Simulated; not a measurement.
## Simulated STM of 2H-WS2 on Zr(0001)

Aim: Tersoff-Hamann images and vacuum spectra of 2H-WS2 on Zr(0001).

Method: plane-wave DFT, PBE-D3(BJ), built-in PAW, in the first sound run; inputs show where later runs differ.

This is a report of a sequence of runs, with most program output left out.

### 1. Starting point

The cell holds 7 atoms: 4 Zr, 2 S and 1 W. Its edges and angles: a = 3.180 Å, b = 3.180 Å, c = 31.194 Å, α = 90.0°, β = 90.0°, γ = 120.0°. Vacuum lies along c.

### 2. Relaxing the slab

The structure is relaxed first, because levels and dipoles at a surface follow the positions of the outer atoms.

The input, input.yaml:

```yaml
crystal:
  lattice:
    - [3.18, 0.0, 0.0]
    - [-1.59, 2.753960784, 0.0]
    - [0.0, 0.0, 31.1937052324]
  atoms:
    - { symbol: Zr, position: [0.33333333, 0.66666667, 0.2724908739] }
    - { symbol: Zr, position: [0.0, 0.0, 0.3549656867] }
    - { symbol: Zr, position: [0.33333333, 0.66666667, 0.4374404996] }
    - { symbol: Zr, position: [0.0, 0.0, 0.5199153124] }
    - { symbol: S, position: [0.0, 0.0, 0.616088562] }
    - { symbol: W, position: [0.66666667, 0.33333333, 0.671798844] }
    - { symbol: S, position: [0.0, 0.0, 0.7275091261] }
kpoints:
  mp_grid: { grid: [10, 10, 1] }
hamiltonian:
  xc: pbe
  dispersion: d3bj
scf:
  occupations: { method: fermi_dirac, width: 0.1 }
  convergence: { dr2_threshold: 1.0e-08 }
efield:
  axis: 3
  dipole_correction: true
  ramp_position: 0.97
  ramp_width: 0.06
relax:
  f_tol: 0.015
  max_steps: 90
  constraints: [{ sites: [0, 1] }]
output:
  write_potential: true
  write_density: true
  volumetric_format: npy
```

Run with:

```sh
> dft run input.yaml --threads 2 --pin off --max-ram 3072MiB --backend cpu --events-out ev --progress --plain --runs-dir out
```

Elapsed: 18 s, on 2 threads of AMD EPYC 9R45, shared host; peak memory 0.65 GiB.

Relaxation path:

```
step  energy less that of the first step (eV)  largest force component (eV/Å)
   1                                   0.0000                          2.6170
   2                                  -0.4113                          0.5383
   3                                  -0.5511                          0.2112
   4                                  -0.5827                          0.1709
   5                                  -0.5883                          0.0393
   6                                  -0.5886                          0.0027
```

The run keeps the 6 symmetry operations that it works with, so distortions that break them were not tested.

The atoms that moved most (Å):

```
atom     dx     dy      dz  length
  S7  0.000  0.000  -0.640   0.640
  W6  0.000  0.000  -0.466   0.466
  S5  0.000  0.000  -0.332   0.332
 Zr3  0.000  0.000   0.032   0.032
 Zr4  0.000  0.000   0.020   0.020
```

This step gave:

- energy at zero smearing: -28928.4374 eV
- work function, upper face: 4.496 eV
- work function, lower face: 4.233 eV
- dipole along the normal: -0.01273 e·Å
- step between the vacuum levels: 0.2629 eV

The relaxation took 6 steps and lowered the energy by 0.59 eV; the largest force on the free atoms ends at 0.0027 eV/Å.

The work function of the upper face is 4.50 eV.

### 3. Images and spectra

This step: plane-wave DFT, PBE-D3(BJ), built-in PAW; Tersoff-Hamann images.

In the Tersoff-Hamann model the current follows the density of the states between the Fermi level and the bias, at the tip's place. That density is a faint tail, so the mesh is dense, empty bands are added and converged tightly, and narrow windows give the spectrum.

The input, input.yaml:

```yaml
crystal:
  lattice:
    - [3.18, 0.0, 0.0]
    - [-1.59, 2.753960784, 0.0]
    - [0.0, 0.0, 31.1937052324]
  atoms:
    - { symbol: Zr, position: [0.3333333333, 0.6666666667, 0.2724908739] }
    - { symbol: Zr, position: [0.0, 0.0, 0.3549656867] }
    - { symbol: Zr, position: [0.3333333333, 0.6666666667, 0.4384703388] }
    - { symbol: Zr, position: [0.0, 0.0, 0.520560031] }
    - { symbol: S, position: [0.0, 0.0, 0.60545297] }
    - { symbol: W, position: [0.6666666667, 0.3333333333, 0.6568595845] }
    - { symbol: S, position: [0.0, 0.0, 0.7069879402] }
kpoints:
  mp_grid: { grid: [24, 24, 1] }
hamiltonian:
  xc: pbe
  dispersion: d3bj
scf:
  occupations: { method: fermi_dirac, width: 0.05 }
  convergence: { dr2_threshold: 1.0e-09 }
  n_extra_bands: 17
efield:
  axis: 3
  dipole_correction: true
  ramp_position: 0.97
  ramp_width: 0.06
output:
  band_densities:
    - { e_range: [-0.2, 0] }
    - { e_range: [-0.7, 0] }
    - { e_range: [-1.5, 0] }
    - { e_range: [0, 0.2] }
    - { e_range: [0, 0.7] }
    - { e_range: [0, 1.5] }
    - { e_range: [-2.0, -1.8] }
    - { e_range: [-1.8, -1.6] }
    - { e_range: [-1.6, -1.4] }
    - { e_range: [-1.4, -1.2] }
    - { e_range: [-1.2, -1.0] }
    - { e_range: [-1.0, -0.8] }
    - { e_range: [-0.8, -0.6] }
    - { e_range: [-0.6, -0.4] }
    - { e_range: [-0.4, -0.2] }
    - { e_range: [0.2, 0.4] }
    - { e_range: [0.4, 0.6] }
    - { e_range: [0.6, 0.8] }
    - { e_range: [0.8, 1.0] }
    - { e_range: [1.0, 1.2] }
    - { e_range: [1.2, 1.4] }
    - { e_range: [1.4, 1.6] }
    - { e_range: [1.6, 1.8] }
    - { e_range: [1.8, 2.0] }
  band_residual_tolerance: 0.0001
  dos: { projected: true, e_range: [-5, 4] }
  write_potential: true
  write_density: true
  volumetric_format: npy
```

The job ended after 25 s (2 threads; peak memory 1.3 GiB; 50 s of CPU time).

Numbers from this step:

| Property | Result |
| --- | --- |
| energy at zero smearing | -28928.4393 eV |
| work function, upper face | 4.504 eV |
| work function, lower face | 4.249 eV |
| dipole along the normal | -0.01231 e·Å |
| decay constant at -0.2 V | 1.220 Å⁻¹ |
| decay constant at -0.7 V | 1.234 Å⁻¹ |
| decay constant at -1.5 V | 1.249 Å⁻¹ |
| decay constant at +0.2 V | 1.141 Å⁻¹ |
| decay constant at +0.7 V | 1.111 Å⁻¹ |
| decay constant at +1.5 V | 1.020 Å⁻¹ |
| step between the vacuum levels | 0.2543 eV |

Tip height over the top atom over a1 and a2. Constant current at the density 1.414e-06 e/Å^3, sample bias +0.2 V.

Ten even steps from '0' (3.457 Å) to '9' (3.531 Å):
```
566666666666666666666665
566666777777777776666655
666677778888887777666655
666777888888888777666555
666778899999988776665555
667788999999988776655555
567789999999987765554455
567889999999887655444445
567889999998876554433445
567889999988765543333345
567889999887654332222334
567889998876543221112234
567888888765432111111234
567788877654321100011234
567777776553211000011235
567777765543210000012345
566776655432110000112345
666666654432110001123445
666666554332111111233455
666665544332211122334455
666655544433222233444555
565555554443333344455555
555555555554444555555555
555666655555555555666655
```
Columns: a1 from 0 to 0.958; rows upwards: a2 from 0 to 0.958.

Tip height over the top atom over a1 and a2. Constant current at the density 1.156e-05 e/Å^3, sample bias +0.7 V.

Ten even steps from '0' (3.475 Å) to '9' (3.517 Å):
```
999988766555555667889999
999887766555556677889999
998887766655666778889999
888877766666667778888999
887777666666667777888888
777776666666667777777777
666666666666666666666666
566666666666666655555555
555666666666655555444455
555566666665555444333444
455566666655544332222334
455666666655433221112233
455666666554332110011233
556677766554321000001234
566777766543210000001234
567777765543210000012345
677887765542100000012455
788888765432100000123456
888888765432110011234567
899988765432211122345678
999998765443222234456789
999998765543333345567899
999998765544334455678999
999988765554445556788999
```
Columns: a1 from 0 to 0.958; rows upwards: a2 from 0 to 0.958.

Tip height over the top atom over a1 and a2. Constant current at the density 2.405e-06 e/Å^3, sample bias -0.2 V.

Ten even steps from '0' (3.467 Å) to '9' (3.542 Å):
```
999876643322223346678999
998876543222223456788999
988765433222233456788999
877654432222234456778888
766544322222234456677777
665443222222234456667776
544332222222233445566665
433322222222233344455544
332222222222223333444433
222222222222222233333332
222222222222222222222222
222222222222221111111112
222333333222211100001112
233344433322110000000112
334444443322110000001122
445555544332100000001233
566666654332100000012334
667776654432100000123445
778877665432100001234566
888887765432110112345677
999987765432111123456778
999987764332111233467789
999987654322222234567899
999987654322222345678999
```
Columns: a1 from 0 to 0.958; rows upwards: a2 from 0 to 0.958.

Tip height over the top atom over a1 and a2. Constant current at the density 4.797e-06 e/Å^3, sample bias -0.7 V.

Ten even steps from '0' (3.463 Å) to '9' (3.551 Å):
```
999876543222222345678999
998776543222223456778999
887765432211223456778899
877654322111223456778888
766543221111223456677777
655432211111223455666766
544322111111223445556655
433221111111223344455544
322211111111222333344333
222111111111222223333322
222111111112222222222222
122222222222111111111111
222222222222111100001111
223333333222110000000112
334444443322110000001122
445555544322100000001223
556666554332100000012334
667776654332100000123345
777777655432100001234556
888887665432110112345667
899887765332111123356778
999987654322111223456789
999987654322112234567899
999887654322122345678899
```
Columns: a1 from 0 to 0.958; rows upwards: a2 from 0 to 0.958.

Density over a1 and a2. Constant height 3.5 Å over the top atom, sample bias -1.5 V.

Ten even steps from '0' (4.94 × 1e-6 e/Å³) to '9' (6.36 × 1e-6 e/Å³):
```
999876543221122345678999
998765433221223345678999
887655432211223455678899
776554322111223455677888
665543221111223455667777
554432211111223445566666
443322111111223344555555
333221111111223334444444
222211111111222233333333
222111111111222222222222
111111111111111111111111
112222222221111111111111
122222222221111000000111
223333333221110000000111
233444433221100000000112
344555443321100000001123
455555544321100000011234
566666554321100000112345
677776654321100001123456
788877654321100011234567
899887654321111112345678
999987654321111123456789
999987654321111234567899
999876543221112234567899
```
Columns: a1 from 0 to 0.958; rows upwards: a2 from 0 to 0.958.

The local density of states 4 A over the top atom by energy, zero at the Fermi level; values in e/(Å³ eV):

```
energy (eV)  mean over the cell  over S (atom 7)  over W (atom 6)
      -1.90              6.3e-6           7.5e-6           5.5e-6
      -1.70              1.6e-5           1.7e-5           1.5e-5
      -1.50              6.7e-6           7.1e-6           6.4e-6
      -1.30              1.9e-8           2.6e-8           9.9e-9
      -1.10              2.9e-8           3.8e-8           2.3e-8
      -0.90              3.0e-7           3.6e-7           2.5e-7
      -0.70              9.5e-7           1.1e-6           8.4e-7
      -0.50              1.3e-6           1.4e-6           1.2e-6
      -0.30              1.7e-6           1.9e-6           1.7e-6
      -0.10              3.6e-6           3.8e-6           3.4e-6
       0.10              2.3e-6           2.3e-6           2.2e-6
       0.30              8.6e-6           8.8e-6           8.4e-6
       0.50              4.2e-6           4.3e-6           4.1e-6
       0.70              8.4e-6           8.6e-6           8.1e-6
       0.90              7.3e-6           7.5e-6           7.0e-6
       1.10              2.8e-5           2.9e-5           2.6e-5
       1.30              9.8e-5           9.8e-5           9.7e-5
       1.50              1.1e-4           1.1e-4           1.1e-4
       1.70              3.5e-5           3.4e-5           3.5e-5
       1.90              2.3e-5           2.3e-5           2.4e-5
```

States from -1.5 to 0 eV. The planar mean of the window's density by height over the top atom:

```
height over the top atom (Å)  planar mean of the window's density (e/Å³)
                        1.50                                      6.0e-4
                        1.75                                      3.5e-4
                        2.00                                      2.0e-4
                        2.25                                      1.1e-4
                        2.50                                      6.2e-5
                        2.75                                      3.4e-5
                        3.00                                      1.9e-5
                        3.25                                      1.0e-5
                        3.50                                      5.5e-6
                        3.75                                      2.9e-6
                        4.00                                      1.6e-6
                        4.25                                      8.4e-7
                        4.50                                      4.5e-7
                        4.75                                      2.4e-7
                        5.00                                      1.3e-7
                        5.25                                      6.8e-8
                        5.50                                      3.6e-8
                        5.75                                      1.9e-8
                        6.00                                      1.0e-8
                        6.25                                      5.5e-9
                        6.50                                      3.0e-9
                        6.75                                      1.6e-9
                        7.00                                     9.4e-10
                        7.25                                     6.1e-10
```

Projected DOS per atom over height of the atomic layer and energy from the Fermi level. Layers: Zr Zr Zr Zr S W S from below.

Values in states/eV, 22 rows by 7 columns, each cell a mean:
```
1.03 0.70 0.49 0.74 0.33 0.66 0.32
1.34 0.83 0.78 0.94 0.31 0.86 0.41
1.19 0.86 0.74 0.90 0.43 1.40 0.53
1.20 0.96 0.91 1.02 0.32 2.38 0.57
1.23 1.41 1.47 1.01 0.22 1.64 0.57
1.29 1.43 1.43 1.65 0.63 2.30 0.55
1.88 1.88 1.72 1.65 0.35 1.15 0.20
2.07 1.08 1.23 1.56 0.15 0.33 0.08
2.06 1.08 1.12 1.72 0.08 0.34 0.09
1.67 0.92 0.97 1.45 0.07 0.30 0.05
1.58 1.67 1.85 1.41 0.07 0.18 0.03
1.35 1.20 1.09 1.07 0.03 0.05 0.01
1.08 0.87 0.84 0.94 0.03 0.20 0.05
1.00 1.26 1.36 1.16 0.14 1.08 0.35
1.15 1.34 1.29 1.27 0.30 1.74 0.62
0.86 1.33 1.24 0.71 0.14 0.42 0.27
0.45 0.58 0.60 0.34 0.63 0.37 0.62
0.23 0.30 0.21 0.21 0.68 0.60 1.14
0.22 0.20 0.28 0.26 1.11 0.93 1.31
0.08 0.11 0.14 0.15 0.94 0.79 0.95
0.11 0.20 0.11 0.08 0.55 0.61 0.53
0.02 0.05 0.07 0.13 1.01 1.11 1.35
```
Columns: height of the atomic layer (Å) from 8.5 to 22.1 (not evenly spaced); rows upwards: energy from the Fermi level (eV) from -4.97 to 3.29.

Band density in the ca plane at fractional y = 1.000, with atoms of Zr and S within 0.2 Å of it.

Values in Å⁻³, 5 rows by 16 columns, each cell a mean:
```
0.024 0.019 0.009 0.018 0.054 0.032 0.008 0.005 0.003 0.002 0.003 0.002 0.000 0.000 0.000 0.000
0.018 0.016 0.013 0.011 0.023 0.028 0.010 0.003 0.005 0.004 0.002 0.001 0.000 0.000 0.000 0.000
0.015 0.013 0.017 0.009 0.014 0.025 0.009 0.002 0.006 0.007 0.001 0.000 0.000 0.000 0.000 0.000
0.020 0.017 0.011 0.014 0.035 0.030 0.010 0.005 0.005 0.003 0.002 0.001 0.000 0.000 0.000 0.000
0.024 0.019 0.008 0.018 0.049 0.031 0.006 0.004 0.002 0.002 0.002 0.002 0.000 0.000 0.000 0.000
```
Columns run along c (16.0 Å, from fractional 0.37 to 0.89 of the cell), rows up along a (3.2 Å). Atoms in or near the plane, at fractional coordinates: Zr at (0.52, 0.00), S at (0.61, 0.00), S at (0.71, 0.00).

Band density in the ca plane at fractional y = 1.000, with atoms of Zr and S within 0.2 Å of it.

Ten steps, logarithmic in the rise over the least value, from '0' (0.00 Å⁻³) to '9' (0.13 Å⁻³), each cell a mean:
```
66899887777777778999985445442333222343210000
66788877777777777899886555443443223332100000
66667777667777666777876543333454332211000000
66666666666787666667776542133356532100000000
66666676667777666677776542233455432111000000
66677777777777777888876544443444223221100000
66789887777777778999986555543343233333100000
66898887777887777899985344332333221243210000
```
Columns run along c (16.0 Å, from fractional 0.31 to 0.82 of the cell), rows up along a (3.2 Å). Atoms in or near the plane, at fractional coordinates: Zr at (0.35, 0.00), Zr at (0.52, 0.00), S at (0.61, 0.00), S at (0.71, 0.00).

Band density in the ca plane at fractional y = 1.000, with atoms of Zr and S within 0.2 Å of it.

Values in Å⁻³, 5 rows by 16 columns, each cell a mean:
```
0.11 0.09 0.11 0.10 0.17 0.12 0.02 0.02 0.01 0.00 0.01 0.01 0.00 0.00 0.00 0.00
0.07 0.07 0.09 0.07 0.10 0.08 0.02 0.01 0.01 0.01 0.00 0.00 0.00 0.00 0.00 0.00
0.06 0.07 0.09 0.05 0.07 0.07 0.02 0.00 0.01 0.02 0.00 0.00 0.00 0.00 0.00 0.00
0.07 0.08 0.09 0.08 0.13 0.09 0.02 0.01 0.01 0.01 0.01 0.00 0.00 0.00 0.00 0.00
0.12 0.09 0.12 0.10 0.16 0.13 0.01 0.01 0.01 0.00 0.00 0.01 0.00 0.00 0.00 0.00
```
Columns run along c (16.0 Å, from fractional 0.37 to 0.89 of the cell), rows up along a (3.2 Å). Atoms in or near the plane, at fractional coordinates: Zr at (0.52, 0.00), S at (0.61, 0.00), S at (0.71, 0.00).

By hand: a state at energy E under a flat barrier decays with κ = 0.512 √(barrier in eV) Å⁻¹. For the window at +0.2 V the mean barrier is 4.50 − (+0.10) = 4.40 eV, so κ = 1.08 Å⁻¹ for states at the zone centre; the fit gives 1.14 Å⁻¹. It is larger, as for states with momentum along the surface, which decay faster.

Over the biases and setpoints the corrugation runs from 0.030 to 0.10 Å.

### 4. A changed input

A run with a changed input: it repeats the earlier run that gave the images with kpoints.mp_grid.grid from [24, 24, 1] to [6, 6, 1]; its output block differs too.

input.yaml, the sections that differ from step 3:

```yaml
kpoints:
  mp_grid: { grid: [6, 6, 1] }
output:
  band_densities: [{ e_range: [-0.7, 0] }, { e_range: [0, 0.7] }]
  write_potential: true
  write_density: true
  volumetric_format: npy
# crystal, hamiltonian, scf, efield: as in step 3
```

Wall time 2.5 s (2 threads); peak memory 0.62 GiB; 4.8 s of CPU time.

```
                                      quantity  this run  earlier run  difference
                work function, upper face (eV)     4.448        4.504      -0.056
                work function, lower face (eV)     4.234        4.249      -0.015
                 dipole along the normal (e·Å)  -0.01032     -0.01231      0.0020
                decay constant at -0.7 V (Å⁻¹)     1.226        1.234     -0.0085
corrugation at -0.7 V, setpoint from 3.5 Å (Å)   0.08697      0.08778     -8.2e-4
                decay constant at +0.7 V (Å⁻¹)     1.114        1.111      0.0038
corrugation at +0.7 V, setpoint from 3.5 Å (Å)   0.04566      0.04263      0.0030
```

What moves beyond 0.01 in its unit (for the dipole 0.5 % and 5e-5 e·Å, for corrugations under 0.1 Å a tenth of their size): dipole along the normal (+0.00199 e·Å), work function, upper face (-0.0561 eV) and work function, lower face (-0.015 eV).

The change shows in the results, which are not taken further.

### 5. A changed input

Another changed input: it repeats the earlier run that gave the images with efield.dipole_correction from true to false and efield.amplitude to -0.3; its output block differs too.

Changes to input.yaml since step 4:

```diff
@@ -14,3 +14,3 @@
 kpoints:
-  mp_grid: { grid: [6, 6, 1] }
+  mp_grid: { grid: [24, 24, 1] }
 hamiltonian:
@@ -24,5 +24,6 @@
   axis: 3
-  dipole_correction: true
+  dipole_correction: false
   ramp_position: 0.97
   ramp_width: 0.06
+  amplitude: -0.3
 output:
```

The job ended after 24 s (2 threads; peak memory 1.3 GiB; 49 s of CPU time).

```
                                      quantity  this run  earlier run  difference
                 dipole along the normal (e·Å)   -0.5599     -0.01231       -0.55
                decay constant at -0.7 V (Å⁻¹)    0.9196        1.234       -0.31
corrugation at -0.7 V, setpoint from 3.5 Å (Å)   0.08418      0.08778     -0.0036
                decay constant at +0.7 V (Å⁻¹)    0.7400        1.111       -0.37
corrugation at +0.7 V, setpoint from 3.5 Å (Å)   0.04535      0.04263      0.0027
```

The applied field differs between the two, so the dipoles differ in any case.

With the dipole correction off, the periodic images add a field of their own to the typed one.

Besides the dipole, what moves beyond 0.01 in its unit (for the dipole 0.5 % and 5e-5 e·Å, for corrugations under 0.1 Å a tenth of their size): decay constant at +0.7 V (-0.371 Å⁻¹) and decay constant at -0.7 V (-0.315 Å⁻¹).

These numbers are not those of the isolated slab.

### 6. Summary of results

| Property | Result |
| --- | --- |
| work function | 4.50 eV |
| filled states, sample bias -0.2 V, setpoint the mean density at 3.5 Å | corrugation 0.075 Å, highest over S |
| filled states, sample bias -0.7 V, setpoint the mean density at 3.5 Å | corrugation 0.088 Å, highest over S |
| filled states, sample bias -1.5 V, setpoint the mean density at 3.5 Å | corrugation 0.10 Å, highest over S |
| empty states, sample bias +0.2 V, setpoint the mean density at 3.5 Å | corrugation 0.073 Å, highest 1.8 Å off the nearest upper atom (S) |
| empty states, sample bias +0.7 V, setpoint the mean density at 3.5 Å | corrugation 0.043 Å, highest over S |
| empty states, sample bias +1.5 V, setpoint the mean density at 3.5 Å | corrugation 0.030 Å, highest over S |

In words: The bright spots lie over S in the filled states and over a site between the upper atoms or, by bias and height, over S in the empty states, with corrugations from 0.030 to 0.10 Å. Between 3 and 5 Å the density falls as exp(−2κz) with κ from 1.02 to 1.25 Å⁻¹, so the current drops by a factor of 7.7 to 12 per ångström. The Tersoff-Hamann model takes an s-wave tip and leaves out forces between tip and sample. The metal is strained in the plane to fit the layer, and one registry was run. Spin-orbit coupling is left out, which matters for the bands of elements this heavy.

[Logs are printed without paths, hosts, clocks, repeated set-up lines and the standing remarks that a program may print on its own settings, such as how far it seeks lower states.]

[Hosts, paths, dates, database ids (printed as entryN), source tags and the programs' standing remarks are cut or masked in the printed files.]
